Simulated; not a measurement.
# Quasiparticle gap of HfS2 (1T monolayer)

How far does one-shot GW move the PBEsol gap of HfS2 (1T monolayer)?

Calculated with an electronic-structure code; PBEsol, then G0W0 on it, plane waves, PAW.

This is a report of a sequence of runs, with most program output left out.

## (1) The structure

The cell holds 3 atoms: 1 Hf and 2 S. Its edges and angles: a = 3.576 Å, b = 3.576 Å, c = 29.000 Å, α = 90.0°, β = 90.0°, γ = 120.0°. Vacuum lies along c.

The structure was relaxed with PBEsol-D3(BJ). The runs that relaxed it are not among those shown. Spin-orbit coupling is left out unless a step names it. The default PAW set here is soft_2. Its files were made with PBE. The Coulomb interaction is cut off across the vacuum.

## (2) Bands along the symmetry lines

Levels along a band path and on the mesh show where this functional puts the band edges.

This step: DFT, PBEsol, plane waves, PAW.

input.yaml reads:

```yaml
crystal:
  lattice:
    - [3.5756250498, 0.0, 0.0]
    - [-1.7878125249, 3.0965821275, 0.0]
    - [0.0, 0.0, 29.0]
  atoms:
    - { symbol: Hf, position: [0.0, 0.0, 0.5] }
    - { symbol: S, position: [0.3333333333, 0.6666666667, 0.5500600503] }
    - { symbol: S, position: [0.6666666667, 0.3333333333, 0.4499399497] }
  periodic: [true, true, false]
kpoints:
  mp_grid: { grid: [6, 6, 1] }
  band_path:
    path:
      - [0, 0, 0]
      - [0.5, 0, 0]
      - [0.3333333333333, 0.3333333333333, 0]
      - [0, 0, 0]
    npoints: 10
hamiltonian:
  xc: pbesol
scf:
  occupations: { method: fermi_dirac, width: 0.02 }
  n_extra_bands: 5
output:
  eigenvalues: true
  write_density: true
  write_potential: true
  elf: true
  volumetric_format: npy
```

Launch:

```sh
$ dft run input.yaml --threads 4 --pin off --max-ram 17510MiB --backend cpu --events-out ev --progress --plain --runs-dir out
```

Run time: 5.1 s. Hardware: 4 threads of Arm Neoverse N1, shared host; peak memory 0.57 GiB.

Numbers from this step:

* filled bands: 19
* gap: 1.024 eV
* valence top at: Γ
* conduction bottom at: M
* least direct gap: 1.941 eV
* cell height: 29.00 Å
* thickness between outer atoms: 2.903 Å
* ionisation potential (top face): 6.241 eV
* electron affinity (top face): 5.217 eV

Over mesh and path the gap is 1.024 eV, from k = Γ to k = (0.500, 0.000, 0.000). The least direct gap found is 1.941 eV, at k = Γ. The program's warnings for this run: xc potential rough in thin density.

Electronic bands along the path, in eV, zero at the top of the highest nominally filled band:

```
  point  band 16  band 17  band 18  band 19  band 20  band 21  band 22  band 23
      Γ    -2.73    -1.05     0.00     0.00     1.94     1.94     2.64     5.32
halfway    -2.60    -2.48    -0.96    -0.66     1.47     3.31     3.59     5.04
      M    -2.56    -2.53    -1.43    -1.09     1.02     4.18     4.30     6.09
halfway    -2.59    -2.39    -2.05    -1.51     1.94     3.92     3.95     5.61
      K    -3.67    -2.03    -2.03    -1.94     2.75     3.56     3.56     5.96
halfway    -2.93    -2.23    -1.71    -0.69     2.27     2.54     4.13     4.99
      Γ    -2.73    -1.05     0.00     0.00     1.94     1.94     2.64     5.32
```

ELF in the ca plane at fractional y = 0.000, with atoms of Hf within 0.2 Å of it. It is the smooth field of the valence electrons, not physical close to the nuclei.

Ten even steps from '0' (0.00) to '9' (0.83), each cell a mean:
```
00000000000000000001105999820100000000000000
00000000000000000023422687413321000000000000
00000000000000001357873111257764200000000000
00000000000000013589997422689987410000000000
00000000000000013689998523689987520000000000
00000000000000002478986211478876310000000000
00000000000000000235642344235642100000000000
00000000000000000011213899611210000000000000
00000000000000000000006999820000000000000000
```
Columns run along c (16.0 Å, from fractional 0.20 to 0.75 of the cell), rows up along a (3.6 Å). Atoms in or near the plane, at fractional coordinates: Hf at (0.50, 0.00).

Valence density in the ca plane at fractional y = 0.000, with atoms of Hf within 0.2 Å of it. It is the smooth field of the valence electrons, not physical close to the nuclei.

Ten steps, logarithmic in the rise over the least value, from '0' (0 e/Å³) to '9' (30 e/Å³), each cell a mean:
```
00000000000000000000014798620000000000000000
00000000000000000000012465311000000000000000
00000000000000000000111111111100000000000000
00000000000000000001111111111110000000000000
00000000000000000001111101111110000000000000
00000000000000000001111111111100000000000000
00000000000000000000111233211000000000000000
00000000000000000000013677510000000000000000
00000000000000000000014899620000000000000000
```
Columns run along c (16.0 Å, from fractional 0.20 to 0.75 of the cell), rows up along a (3.6 Å). Atoms in or near the plane, at fractional coordinates: Hf at (0.50, 0.00).

## (3) G0W0 on the 6×6×1 mesh

G0W0 replaces the xc potential by a self-energy built once from the orbitals of the start. Levels are corrected in the window of bands that the input names, at points of the mesh.

This step: G0W0 on PBEsol, plane waves, PAW.

input.yaml, the sections that differ from step 2:

```yaml
kpoints:
  mp_grid: { grid: [6, 6, 1] }
scf:
  occupations: { method: fixed }
  convergence: { dr2_threshold: 1.0e-10 }
gw:
  n_empty_bands: 473
  ecut_chi: 75.0
  qp_bands: [v2, c2]
  qp_kpoints: band_edges
  screening: { model: contour_deformation }
# crystal, hamiltonian: as in step 2
# output: removed
```

Run time: 4.8 min. Hardware: 4 threads; peak memory 2.9 GiB.

Numbers from this step:

| Quantity | Value |
| --- | --- |
| bands summed | 492 |
| plane waves in the screening matrix | 515 |
| q-points in the mesh | 36 |
| G0W0 gap over the corrected points | 2.209 eV |
| k of the valence top | 0, 0, 0 |
| k of the conduction bottom | 0, -0.5, 0 |
| starting gap on the mesh | 1.024 eV |
| Z at the valence top | 0.7234 |
| Z at the conduction bottom | 0.7329 |
| least direct G0W0 gap over the corrected points | 3.258 eV |

Over all 7 irreducible mesh points the G0W0 gap is 2.209 eV, from k = Γ to k = (0.000, -0.500, 0.000). The PBEsol gap of this run on the mesh is 1.024 eV. The two states that bound the G0W0 gap lie that far apart at the start, so the correction of the gap is 2.209 − 1.024 = +1.185 eV.

Labels follow the order of the start: v1 is the top filled band, c1 the lowest empty one; levels that stay degenerate share a row, the window can cut a multiplet, doubted levels are not marked in this list, bands outside the window were not corrected, and the list may be a part of the corrected levels. Levels before and after the correction, in eV, zero at the valence-band top of each column:

```
           conduction bottom  valence top
Kohn-Sham               1.02         0.00
     G0W0               2.21         0.00
```

```
                   level  occupation  energy (eV)
Kohn-Sham        Γ v2-v1           2        0.000
Kohn-Sham        Γ c1-c2           0        1.941
Kohn-Sham  (0 -0.5 0) v2           2       -1.427
Kohn-Sham  (0 -0.5 0) v1           2       -1.086
Kohn-Sham  (0 -0.5 0) c1           0        1.024
Kohn-Sham  (0 -0.5 0) c2           0        4.183
     G0W0        Γ v2-v1           2        0.000
     G0W0        Γ c1-c2           0        3.258
     G0W0  (0 -0.5 0) v2           2       -1.533
     G0W0  (0 -0.5 0) v1           2       -1.169
     G0W0  (0 -0.5 0) c1           0        2.209
     G0W0  (0 -0.5 0) c2           0        5.582
```

The parts of the quasiparticle energy for the two states that bound the G0W0 gap, in eV on the run's own scale (QP = start + Σx + Σc − Vxc, with Σc at the quasiparticle energy):

```
             edge                       k  band   start       Σx      Σc      Vxc      Z      QP
      valence top                       Γ    18  −6.241  −18.675   1.746  −16.440  0.723  −6.730
conduction bottom  (0.000, -0.500, 0.000)    20  −5.217  −10.373  −3.661  −14.730  0.733  −4.521
```

## (4) Spin-orbit coupling in PBEsol

This run has two-component orbitals with spin-orbit coupling.

This step: DFT, PBEsol with spin-orbit coupling, plane waves, PAW.

input.yaml, the sections that differ from step 3:

```yaml
kpoints:
  mp_grid: { grid: [6, 6, 1] }
  band_path:
    path: [[0.0, 0.0, 0.0], [0.5, 0.0, 0.0], [0.3333333333, 0.3333333333, 0.0]]
    npoints: 1
scf:
  occupations: { method: fermi_dirac, width: 0.02 }
  n_extra_bands: 10
magnetization:
  noncollinear: true
  spin_orbit: true
output:
  eigenvalues: true
# crystal, hamiltonian: as in step 3
# gw: removed
```

Elapsed: 16 s, on 4 threads; peak memory 1.2 GiB; 60 s of CPU time.

Numbers from this step:

| Item | Value |
| --- | --- |
| gap | 0.9602 eV |
| valence top at | Γ |
| conduction bottom at | M |
| least direct gap | 1.848 eV |
| cell height | 29.00 Å |
| thickness between outer atoms | 2.903 Å |
| ionisation potential (top face) | 6.172 eV |
| electron affinity (top face) | 5.212 eV |

Over mesh and listed points the gap is 0.960 eV, from k = Γ to k = (0.500, 0.000, 0.000). The least direct gap found is 1.848 eV, at k = Γ. PBEsol+SOC against PBEsol: 0.960 − 1.024 = −0.064 eV, with the same mesh, set of files (read in its fully relativistic form for the spin-orbit run) and cutoff, and both edges at the same k points. The spin-orbit run sees mesh and listed points alone, so its gap is an upper bound: the coupling can move an edge off these points, and the change over the zone, its sign included where it is small, is not known.

## (5) The runs together

Each gap is the least one over the points named; times are wall times on shared hosts, not benchmarks. A G0W0 time includes the run's own self-consistent start. Runs with listed points see these and the mesh alone, so an edge that moves elsewhere is missed. Rows marked * are further runs, not shown as steps, whose inputs differ from the G0W0 step on the same start in the columns given; solver thresholds can differ too. Symmetry makes (0.500, 0.000, 0.000) and (0.000, -0.500, 0.000) one point.

```
       level   mesh       files, cutoff  bands summed, screening                         points  gap (eV)  valence top       conduction bottom  least direct gap (eV)     time
      PBEsol  6×6×1  soft_2 PAW, 420 eV                        -                  mesh and path     1.024            Γ   (0.500, 0.000, 0.000)                  1.941    5.1 s
  PBEsol+SOC  6×6×1  soft_2 PAW, 420 eV                        -         mesh and listed points     0.960            Γ   (0.500, 0.000, 0.000)                  1.848     16 s
G0W0@PBEsol*  6×6×1  soft_2 PAW, 420 eV               210, 41 eV  all 7 irreducible mesh points     2.135            Γ  (0.000, -0.500, 0.000)                  3.205     65 s
 G0W0@PBEsol  6×6×1  soft_2 PAW, 420 eV               492, 75 eV  all 7 irreducible mesh points     2.209            Γ  (0.000, -0.500, 0.000)                  3.258  4.8 min
```

## (6) Outcome

* PBEsol gap over mesh and path: 1.024 eV, from k = Γ to k = (0.500, 0.000, 0.000)
* G0W0@PBEsol gap over all 7 irreducible mesh points: 2.209 eV, from k = Γ to k = (0.000, -0.500, 0.000)
* PBEsol+SOC gap over mesh and listed points: 0.960 eV
* GW settings: 6×6×1 mesh, 473 empty bands, screening to 75 eV
* known limits: finite bands, screening cutoff and k mesh; no spin-orbit coupling in G0W0

Over all 7 irreducible mesh points the G0W0 gap is 2.209 eV, from k = Γ to k = (0.000, -0.500, 0.000). The PBEsol gap of this run on the mesh is 1.024 eV. The two states that bound the G0W0 gap lie that far apart at the start, so the correction of the gap is 2.209 − 1.024 = +1.185 eV. The valence state moves by −6.730 − (−6.241) = −0.489 eV and the conduction state by −4.521 − (−5.217) = +0.696 eV, on the run's own scale; with 210 bands the edge states move by −0.203 and +0.908 eV, so the split between the edges depends on the bands and cutoff. Both edges that PBEsol shows over mesh and path lie at k points where levels were corrected. Levels at other points were not corrected, so a lower G0W0 gap elsewhere in the zone is not ruled out. From 210 bands and 41 eV to 492 bands and 75 eV the gap moves by 2.209 − 2.135 = +0.074 eV; bands and screening cutoff rise together, so their parts are not told apart. Two runs can't test a law of convergence, so the limit is not known. PBEsol+SOC against PBEsol: 0.960 − 1.024 = −0.064 eV, with the same mesh, set of files (read in its fully relativistic form for the spin-orbit run) and cutoff, and both edges at the same k points. The spin-orbit run sees mesh and listed points alone, so its gap is an upper bound: the coupling can move an edge off these points, and the change over the zone, its sign included where it is small, is not known. What spin-orbit coupling does to the G0W0 levels was not computed, so no sum with the G0W0 gap is formed. The G0W0 runs are scalar-relativistic. No pair of G0W0 runs that differ in the mesh alone is shown (6×6×1 is a supercell whose nearest images lie 21 Å apart), so the error from the mesh is not known here. G0W0 is shown with one set of atomic data (soft_2 PAW), so the error from the files is not known here.

[Paths, hosts, dates, memory and timing lines, banners, echoed tables and standing remarks are left out of the program output.]

[Logs are printed without paths, hosts, clocks, repeated set-up lines and the standing remarks that a program may print on its own settings, such as how far it seeks lower states.]

[Runs of the session that timed out or met a known fault of the program may be left out.]

[Cells called generated may have been cut or substituted from an entry of the Crystallography Open Database or the Materials Project.]

[Hosts, paths, dates, database ids (printed as entryN), source tags and the programs' standing remarks are cut or masked in the printed files.]
